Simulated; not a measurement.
# 4-layer arsenene (AB) in a perpendicular field, part 2 of 4

Aim: how the 4-layer arsenene (AB) screens a field along its normal, and what the field does to its bands. A positive field points along +c.

Plane-wave DFT, LDA, built-in PAW (the session's first sound run).

So far. Step 2 (Relaxation): The lattice constant a goes from 3.610 to 3.633 Å.

## 3. Single point, field 0

A sawtooth potential applies the field, turning back in the middle of the vacuum. With the dipole correction the typed value is the field outside the slab. The induced dipole is small, so the SCF threshold is tight.

The cell differs from the one that the last finished run ended in (c 60.200 → 31.079 Å).

Contents of input.yaml:

```yaml
crystal:
  lattice:
    - [3.6328072196, 0.0, 0.0]
    - [-1.8164036098, 3.1461033392, 0.0]
    - [0.0, 0.0, 31.0788696936]
  atoms:
    - { symbol: As, position: [0.6666666667, 0.3333333333, 0.2895858211] }
    - { symbol: As, position: [0.3333333333, 0.6666666667, 0.3323023908] }
    - { symbol: As, position: [0.0, 0.0, 0.40197889] }
    - { symbol: As, position: [0.6666666667, 0.3333333333, 0.4447207383] }
    - { symbol: As, position: [0.6666666667, 0.3333333333, 0.5552792617] }
    - { symbol: As, position: [0.3333333333, 0.6666666667, 0.59802111] }
    - { symbol: As, position: [0.0, 0.0, 0.6676976092] }
    - { symbol: As, position: [0.6666666667, 0.3333333333, 0.7104141789] }
kpoints:
  mp_grid: { grid: [18, 18, 1] }
  band_path:
    path: [[0, 0, 0], [0.5, 0, 0], [0.33333333, 0.33333333, 0], [0, 0, 0]]
    npoints: 16
hamiltonian:
  xc: lda
scf:
  occupations: { method: fermi_dirac, width: 0.05 }
  convergence: { dr2_threshold: 1.0e-10 }
efield:
  axis: 3
  dipole_correction: true
  ramp_position: 0.97
  ramp_width: 0.06
  amplitude: 0
output:
  dos: { projected: true, e_range: [-6, 5] }
  bader: true
  write_potential: true
  write_density: true
  volumetric_format: npy
  elf: true
```

Launch:

```bash
$ dft run input.yaml --threads 8 --pin off --max-ram 12288MiB --backend cpu --events-out ev --progress --plain --runs-dir out
```

Numbers of over 12 decimals in the logs are rounded to 6 here.

Output:

```text
[...]
Crystal: 8 atoms, lattice volume = 355.206 Å³
Basis set: ecut = 420 eV, 6847 PW (Γ)
Bands: 72, of which v1, the nominal top of the filled ones, is band 60 counted from 1 (59 counted from 0)
Symmetry: 6 space group operations
k-points: 37 of 324 (time reversal used)
[...]
SCF iter   1: F=—  HF=-38188.672610 eV  |F-HF|=—  |Δ(HF+E_count)|=         —  Δρ=3.29e-3  dr2=2.05e-2  ethr=1.77e-3  p=0.000 e·Å  D=1.65e-13 V/Å  ΔV_dip=-0.00 eV  dr2_dipole=5.38e-8  V_vac-E_F(+/−)=4.41/4.41 eV  ⟨swp⟩=7.5  Hψ=10487  notcnv=0  defer=14
efield: sawtooth ramp at fractional position 0.9700 (set: `efield.ramp_position`, or a place that a band, a saddle search or an elastic batch's reference lends), width 0.0600; the density the first Hamiltonian is built on has a dipole p = 0.000 e·Å; the dipole correction subtracts the counter field D = 1.65e-13 V/Å, which shifts the + side's vacuum level by -0.00 eV against the − side's; the planar-averaged density in the ramp window peaks in size at 5.4e-6 e/Å³
[...]
SCF iter   2: F=—  HF=-38188.665830 eV  |F-HF|=—  |Δ(HF+E_count)|=   6.78e-3  Δρ=8.95e-4  dr2=1.31e-2  ethr=1.70e-5  p=-0.000 e·Å  D=-2.71e-5 V/Å  ΔV_dip=0.00 eV  dr2_dipole=2.94e-7  V_vac-E_F(+/−)=4.39/4.39 eV  ⟨swp⟩=2.2  Hψ=5604  notcnv=0  defer=139
[...]
SCF iter  11: F=-38188.663087 eV  HF=-38188.663087 eV  |F-HF|=0.00e0  |Δ(HF+E_count)|=  8.00e-11  Δρ=3.91e-8  dr2=6.43e-12  ethr=1.00e-12  p=0.000 e·Å  D=5.57e-8 V/Å  ΔV_dip=-0.00 eV  dr2_dipole=1.88e-13  V_vac-E_F(+/−)=4.41/4.41 eV  ⟨swp⟩=2.2  Hψ=4985  notcnv=0
SCF 1 converged in 11 iterations: F = -38188.663087 eV  dr2 = 6.43e-12
[...]
NSCF: frozen V_eff on 49 k-points
efield: sawtooth ramp at fractional position 0.9700 (kept from the solve that this one continues, or follows in the run), width 0.0600; the density the first Hamiltonian is built on has a dipole p = 0.000 e·Å; the dipole correction subtracts the counter field D = 5.57e-8 V/Å, which shifts the + side's vacuum level by -0.00 eV against the − side's; the planar-averaged density in the ramp window peaks in size at 3.2e-8 e/Å³
[...]
SCF converged after 11 iterations
Free energy (F): -38188.663087 eV
[...]
Internal energy: -38188.653636 eV  (E = F + TS)
E sigma→0 (E₀):  -38188.658361 eV
Entropy (-TS):   -0.009450 eV (-1.181 meV/atom)
Fermi energy:    2.888595 eV
Dipole field:    D = -0.000000 V/Å  (p = -0.000001 e·Å, saw-weighted, corrected)
Work function:   Φ+ = 4.4073 eV   Φ− = 4.4073 eV
Levels:          The Fermi level and band energies are counted from a zero that moves with the ramp; work functions are not
[...]
--- Band table (eV; the first three rows and the last of 37) ---
  k-point 0: bands = [... 56 lower, 1.3805, 1.3805, 2.1393, 2.8076, 2.9684, 3.5153, 4.2580, 4.2580, ... 8 higher]
  k-point 1: bands = [... 56 lower, 1.3153, 1.3503, 2.4977, 3.1463, 3.3980, 3.7238, 4.0642, 4.1075, ... 8 higher]
  k-point 2: bands = [... 56 lower, 1.1962, 1.2872, 2.6319, 2.9630, 3.4760, 3.9105, 4.5840, 4.6138, ... 8 higher]
  k-point 36: bands = [... 56 lower, -0.4698, -0.4698, -0.0415, 0.6418, 3.8382, 3.8382, 4.3203, 4.3203, ... 8 higher]
--- Bader charges: 8 sites ---
  site symbol  charge [e]  shift [e]
     0     As     -0.0164     0.0000
     1     As      0.0132     0.0000
     2     As      0.0175     0.0000
     3     As     -0.0143     0.0000
     4     As     -0.0143     0.0000
     5     As      0.0175     0.0000
     6     As      0.0131     0.0000
     7     As     -0.0164     0.0000
  estimated error of the sums over rays = 3.0e-4 e
```

Run time: 59 s. Hardware: 8 threads of Arm Neoverse N1, shared host; peak memory 2 GiB.

This step gave:

| Property | Result |
| --- | --- |
| energy at zero smearing | -38188.6584 eV |
| work function, upper face | 4.407 eV |
| dipole along the normal | -7.50e-7 e·Å |

Running mean over a fixed 2.7 Å (it still follows the layers) of the planar mean; the ramp of the sawtooth is left out. The electron's electrostatic potential energy less the Fermi level by z:

z (Å), electron's electrostatic potential energy less the Fermi level (eV) and a bar from the least value:
```
        4       4.41 ##############################
        5       4.40 ##############################
        6       4.35 ##############################
        7       3.46 ##########################
        8       0.78 #################
        9      -2.61 ####
       10      -3.45 #
       11      -2.63 ####
       12      -2.88 ###
       13      -3.63 
       14      -2.23 #####
       15       0.85 #################
       16       0.95 #################
       17      -2.02 ######
       18      -3.68 
       19      -2.97 ###
       20      -2.50 ####
       21      -3.36 #
       22      -2.78 ###
       23       0.50 ###############
       24       3.27 ##########################
       25       4.33 ##############################
       26       4.40 ##############################
       27       4.41 ##############################
```

The density of states has structure finer than the step of the table below, so its rows give means over 0.2 eV, whole bins alone (the curve runs from -6 to 1.99 eV). Peaks (eV: height): -5.89: 11.3, -4.24: 9.52, -3.68: 8.51, -3.11: 10.2, 1.11: 9.87, 1.58: 8.76, 1.77: 9.92.

The density of states by energy, zero at the Fermi level; means over each step:

```tsv
energy (eV)	density of states (states/eV a cell)
-5.8	5.88
-5.6	2.65
-5.4	1.95
-5.2	1.74
-5.0	1.67
-4.8	2.61
-4.6	4.38
-4.4	5.25
-4.2	6.15
-4.0	5.45
-3.8	7.26
-3.6	6.56
-3.4	5.35
-3.2	6.57
-3.0	5.18
-2.8	5.71
-2.6	5.48
-2.4	4.39
-2.2	4.44
-2.0	4.07
-1.8	4.67
-1.6	5.39
-1.4	2.01
-1.2	1.75
-1.0	1.73
-0.8	1.10
-0.6	0.878
-0.4	0.865
-0.2	0.765
0.0	1.06
0.2	1.73
0.4	2.26
0.6	4.31
0.8	4.68
1.0	4.26
1.2	6.21
1.4	5.94
1.6	8.15
1.8	7.52
```

Projected DOS per atom over height of the atomic layer and energy from the Fermi level. Layers: As As As As As As As As from below.

Ten even steps from '0' (0.08 states/eV) to '9' (0.93 states/eV), each cell a mean:
```
97799779
97788779
76466467
54566545
31222213
00000000
00000000
00000000
10122101
43244234
75466457
64455446
85566558
86677668
96677669
98899889
77788777
67677676
33433433
02211220
12311321
59966995
```
Columns: height of the atomic layer (Å) from 9 to 22.1 (not evenly spaced); rows upwards: energy from the Fermi level (eV) from -5.96 to 1.96.

The electronic bands at the labelled points (eV, zero at the Fermi level):

```tsv
point	band 57	band 58	band 59	band 60	band 61	band 62	band 63	band 64
Γ	-1.51	-1.51	-0.75	-0.08	0.08	0.63	1.37	1.37
halfway	-2.37	-2.06	-1.54	-1.02	0.39	0.54	1.77	2.15
M	-3.09	-3.04	-2.04	-1.78	0.09	0.21	1.11	1.17
halfway	-3.14	-2.52	-2.07	-1.86	0.46	0.82	1.51	1.88
K	-3.36	-3.36	-2.93	-2.25	0.95	0.95	1.43	1.43
halfway	-2.29	-1.67	-1.04	-0.90	0.60	1.09	1.90	1.95
Γ	-1.51	-1.51	-0.75	-0.08	0.08	0.63	1.37	1.37
```

Electrostatic potential energy in the ca plane at fractional y = 0.333, with atoms of As within 0.2 Å of it. With pseudopotentials it is smooth inside the atoms' cores, unlike the true potential.

Ten even steps from '0' (-14 eV) to '9' (7 eV), each cell a mean:
```
88887641137899863125778888876311479999999999
99987403403899721420588999873033048999999999
99987219950798606980379999871399327999999999
99987307831799604860489999871288138999999999
99987610005899840002688998875100168999999999
88877665568999986456677888776645689999999999
78765577889999998877556787556788899999999999
78754578899999999886545777545788999999999999
78766677788999988777667887666777899999999999
```
Columns run along c (16.0 Å, from fractional 0.36 to 0.87 of the cell; values clipped at the 3rd and 97th percentile), rows up along a (3.6 Å). Atoms in or near the plane, at fractional coordinates: As at (0.44, 0.67), As at (0.56, 0.67), As at (0.71, 0.67).

ELF in the ca plane at fractional y = 0.333, with atoms of As within 0.2 Å of it. It is the smooth field of the valence electrons, not physical close to the nuclei.

Ten even steps from '0' (0.00) to '9' (0.88), each cell a mean:
```
11235666778512687766643112356667887631000000
00024565578723887556531001246645899863100000
00013542358833885325531000245423699974100000
00013553368823886335531000245434799974100000
10124666688622787666542101246666899752000000
22245666666311466666654223456666665320000000
43455554321000122345555434555543211000000000
43456543210000001234565435655431100000000000
32355655543100244555655324556554442100000000
```
Columns run along c (16.0 Å, from fractional 0.36 to 0.87 of the cell), rows up along a (3.6 Å). Atoms in or near the plane, at fractional coordinates: As at (0.44, 0.67), As at (0.56, 0.67), As at (0.71, 0.67).

Valence density in the ca plane at fractional y = 0.333, with atoms of As within 0.2 Å of it. It is the smooth field of the valence electrons, not physical close to the nuclei.

Ten steps, logarithmic in the rise over the least value, from '0' (0 e/Å³) to '9' (24 e/Å³), each cell a mean:
```
00011122221000012222110000111222210000000000
00001236752100125763110000012466421000000000
00001259973100137985210000012699621000000000
00001258863100137984210000012688521000000000
00001124431000123542110000012344310000000000
00011112110000011221111001111121100000000000
11111111000000000111111111111110000000000000
11111111000000000011111111111110000000000000
11111111100000001111111111111111000000000000
```
Columns run along c (16.0 Å, from fractional 0.36 to 0.87 of the cell), rows up along a (3.6 Å). Atoms in or near the plane, at fractional coordinates: As at (0.44, 0.67), As at (0.56, 0.67), As at (0.71, 0.67).

The work function of the upper face is 4.41 eV.

## 4. Single point, field 0.1 V/Å

Edit input.yaml of step 3 so:

```diff
@@ -29,6 +29,4 @@
   ramp_width: 0.06
-  amplitude: 0
+  amplitude: 0.1
 output:
-  dos: { projected: true, e_range: [-6, 5] }
-  bader: true
   write_potential: true
@@ -36,2 +34 @@
   volumetric_format: npy
-  elf: true
```

Output:

```text
[...]
Crystal: 8 atoms, lattice volume = 355.206 Å³
Basis set: ecut = 420 eV, 6847 PW (Γ)
Bands: 72, of which v1, the nominal top of the filled ones, is band 60 counted from 1 (59 counted from 0)
Symmetry: 6 space group operations
k-points: 37 of 324 (time reversal used)
[...]
k-point 0: bands = [... 56 lower, 1.3811, 1.3811, 2.1386, 2.8062, 2.9689, 3.5148, 4.2570, 4.2570, ... 8 higher]
  k-point 1: bands = [... 56 lower, 1.3138, 1.3508, 2.4969, 3.1455, 3.3978, 3.7233, 4.0629, 4.1078, ... 8 higher]
  k-point 2: bands = [... 56 lower, 1.1966, 1.2868, 2.6311, 2.9626, 3.4752, 3.9100, 4.5831, 4.6127, ... 8 higher]
  k-point 36: bands = [... 56 lower, -0.4725, -0.4674, -0.0421, 0.6414, 3.8365, 3.8384, 4.3166, 4.3234, ... 8 higher]
[key lines of the parts left out:]
SCF converged after 12 iterations
Free energy (F): -38188.667992 eV
Fermi energy:    2.887988 eV
Dipole field:    D = 0.049979 V/Å  (p = 0.098108 e·Å, saw-weighted, corrected)
```

Run time: 44 s. Hardware: 8 threads; peak memory 1.8 GiB.

The dipole is 0.0981 e·Å.

## 5. Single point, field -0.1 V/Å

Edit input.yaml of step 4 so:

```diff
@@ -29,3 +29,3 @@
   ramp_width: 0.06
-  amplitude: 0.1
+  amplitude: -0.1
 output:
```

Output:

```text
[...]
Crystal: 8 atoms, lattice volume = 355.206 Å³
Basis set: ecut = 420 eV, 6847 PW (Γ)
Bands: 72, of which v1, the nominal top of the filled ones, is band 60 counted from 1 (59 counted from 0)
Symmetry: 6 space group operations
k-points: 37 of 324 (time reversal used)
[...]
k-point 0: bands = [... 56 lower, 1.3811, 1.3811, 2.1386, 2.8062, 2.9689, 3.5148, 4.2570, 4.2570, ... 8 higher]
  k-point 1: bands = [... 56 lower, 1.3138, 1.3508, 2.4969, 3.1455, 3.3978, 3.7233, 4.0629, 4.1078, ... 8 higher]
  k-point 2: bands = [... 56 lower, 1.1966, 1.2868, 2.6311, 2.9626, 3.4752, 3.9100, 4.5831, 4.6127, ... 8 higher]
  k-point 36: bands = [... 56 lower, -0.4725, -0.4674, -0.0421, 0.6414, 3.8365, 3.8384, 4.3166, 4.3234, ... 8 higher]
[key lines of the parts left out:]
SCF converged after 12 iterations
Free energy (F): -38188.667992 eV
Fermi energy:    2.887988 eV
Dipole field:    D = -0.049976 V/Å  (p = -0.098103 e·Å, saw-weighted, corrected)
```

Elapsed: 44 s, on 8 threads; peak memory 1.8 GiB.

The dipole is -0.0981 e·Å.

## 6. Atoms held, field 0.5 V/Å

Edit input.yaml of step 5 so:

```diff
@@ -29,3 +29,3 @@
   ramp_width: 0.06
-  amplitude: -0.1
+  amplitude: 0.5
 output:
```

Output:

```text
[...]
Crystal: 8 atoms, lattice volume = 355.206 Å³
Basis set: ecut = 420 eV, 6847 PW (Γ)
Bands: 72, of which v1, the nominal top of the filled ones, is band 60 counted from 1 (59 counted from 0)
Symmetry: 6 space group operations
k-points: 37 of 324 (time reversal used)
[...]
k-point 0: bands = [... 56 lower, 1.3854, 1.3854, 2.1206, 2.7745, 2.9760, 3.5020, 4.2333, 4.2333, ... 8 higher]
  k-point 1: bands = [... 56 lower, 1.2851, 1.3545, 2.4785, 3.1252, 3.3918, 3.7106, 4.0352, 4.1094, ... 8 higher]
  k-point 2: bands = [... 56 lower, 1.1994, 1.2757, 2.6128, 2.9526, 3.4554, 3.8983, 4.5604, 4.5862, ... 8 higher]
  k-point 36: bands = [... 56 lower, -0.4864, -0.4619, -0.0560, 0.6319, 3.8150, 3.8249, 4.2943, 4.3281, ... 8 higher]
[key lines of the parts left out:]
SCF converged after 13 iterations
Free energy (F): -38188.785783 eV
Fermi energy:    2.872941 eV
Dipole field:    D = 0.250163 V/Å  (p = 0.491068 e·Å, saw-weighted, corrected)
```

Wall time 48 s (8 threads); peak memory 1.8 GiB.

The dipole is 0.491 e·Å.

## 7. Atoms held, field -0.3 V/Å

Edit input.yaml of step 6 so:

```diff
@@ -29,4 +29,6 @@
   ramp_width: 0.06
-  amplitude: 0.5
+  amplitude: -0.3
 output:
+  dos: { projected: true, e_range: [-6, 5] }
+  bader: true
   write_potential: true
@@ -34 +36,2 @@
   volumetric_format: npy
+  elf: true
```

Output:

```text
[...]
Crystal: 8 atoms, lattice volume = 355.206 Å³
Basis set: ecut = 420 eV, 6847 PW (Γ)
Bands: 72, of which v1, the nominal top of the filled ones, is band 60 counted from 1 (59 counted from 0)
Symmetry: 6 space group operations
k-points: 37 of 324 (time reversal used)
[...]
--- Bader charges: 8 sites ---
  site symbol  charge [e]  shift [e]
     0     As      0.0061     0.0001
     1     As      0.0076     0.0001
     2     As      0.0200     0.0000
     3     As     -0.0157     0.0000
     4     As     -0.0128     0.0000
     5     As      0.0150     0.0000
     6     As      0.0186     0.0000
     7     As     -0.0387     0.0000
  estimated error of the sums over rays = 3.0e-4 e
[key lines of the parts left out:]
SCF converged after 12 iterations
Free energy (F): -38188.707242 eV
Fermi energy:    2.883077 eV
Dipole field:    D = -0.149984 V/Å  (p = -0.294418 e·Å, saw-weighted, corrected)
```

Elapsed: 63 s, on 8 threads; peak memory 2 GiB; 8.2 min of CPU time.

The dipole is -0.294 e·Å.

## 8. Response, atoms held

This step: plane-wave DFT, LDA, built-in PAW; response to a field along the normal, atoms held.

The dipoles give the slope, and the difference of two potentials shows where the field is screened.

Numbers from this step:

```
equivalent conductor thickness p/(ε₀AE) : 15.53 Å
distance between the outer atoms        : 13.08 Å
```

Table of dipole of the cell by applied field:

```tsv
applied field (V/Å)	dipole of the cell (e·Å)
-0.300	-0.294
-0.100	-0.0981
0.000	-7.5e-7
0.100	0.0981
0.500	0.491
```

Local field over the applied field, running mean. From the potentials at -0.1 and 0.1 V/Å; running mean over 2.5 Å. Local field over applied field against z:

z (Å), local field over applied field and a bar:
```
      4.5      0.997 ##############################
      5.0      0.992 ##############################
      5.5      0.977 #############################
      6.0      0.944 ############################
      6.5      0.871 ##########################
      7.0      0.745 ######################
      7.5      0.581 #################
      8.0      0.408 ############
      8.5      0.242 #######
      9.0      0.108 ###
      9.5      0.035 #
     10.0      0.010 
     10.5      0.003 
     11.0      0.007 
     11.5      0.017 
     12.0      0.019 
     12.5      0.014 
     13.0      0.008 
     13.5      0.006 
     14.0      0.009 
     14.5      0.016 
     15.0      0.024 #
     15.5      0.027 #
     16.0      0.024 #
     16.5      0.017 
     17.0      0.010 
     17.5      0.006 
     18.0      0.007 
     18.5      0.013 
     19.0      0.018 
     19.5      0.018 
     20.0      0.009 
     20.5      0.003 
     21.0      0.007 
     21.5      0.029 #
     22.0      0.092 ###
     22.5      0.218 #######
     23.0      0.381 ###########
     23.5      0.554 #################
     24.0      0.721 ######################
     24.5      0.855 ##########################
     25.0      0.935 ############################
     25.5      0.974 #############################
     26.0      0.990 ##############################
     26.5      0.996 ##############################
```

Electrons, planar mean, per unit field. The induced electron density by z:

z (Å), induced electron density (e/Å³ per V/Å) and a bar from the least value:
```
        5    0.00004 ###############
        6    0.00028 ################
        7    0.00154 ######################
        8    0.00320 ##############################
        9    0.00066 ##################
       10   -0.00005 ##############
       11   -0.00013 ##############
       12    0.00008 ###############
       13    0.00015 ###############
       14   -0.00012 ##############
       15   -0.00015 ##############
       16    0.00013 ###############
       17    0.00013 ###############
       18   -0.00016 ##############
       19   -0.00008 ##############
       20    0.00011 ###############
       21    0.00024 ################
       22   -0.00058 ############
       23   -0.00305 
       24   -0.00172 ######
       25   -0.00033 #############
       26   -0.00005 ##############
```

By hand: between -0.1 and 0.1 V/Å the dipole changes by 0.1962 e·Å, a slope of 0.9811 e·Å²/V. A perfect conductor of thickness t has p = ε₀AEt, so t = 180.95 × 0.9811 / 11.429 = 15.53 Å (e/ε₀ = 180.95 V·Å, A in Å²).

The induced dipole is that of a conductor 15.53 Å thick.

(Continued in part 3 of 4.)

[Logs are printed without paths, hosts, clocks, repeated set-up lines and the standing remarks that a program may print on its own settings, such as how far it seeks lower states.]

[Hosts, paths, dates, database ids (printed as entryN), source tags and the programs' standing remarks are cut or masked in the printed files.]

[Maps of the electrostatic potential energy from the program leave out the sawtooth potential of an applied field or a dipole correction, so their vacuum need not be flat; planar profiles and work functions include it.]
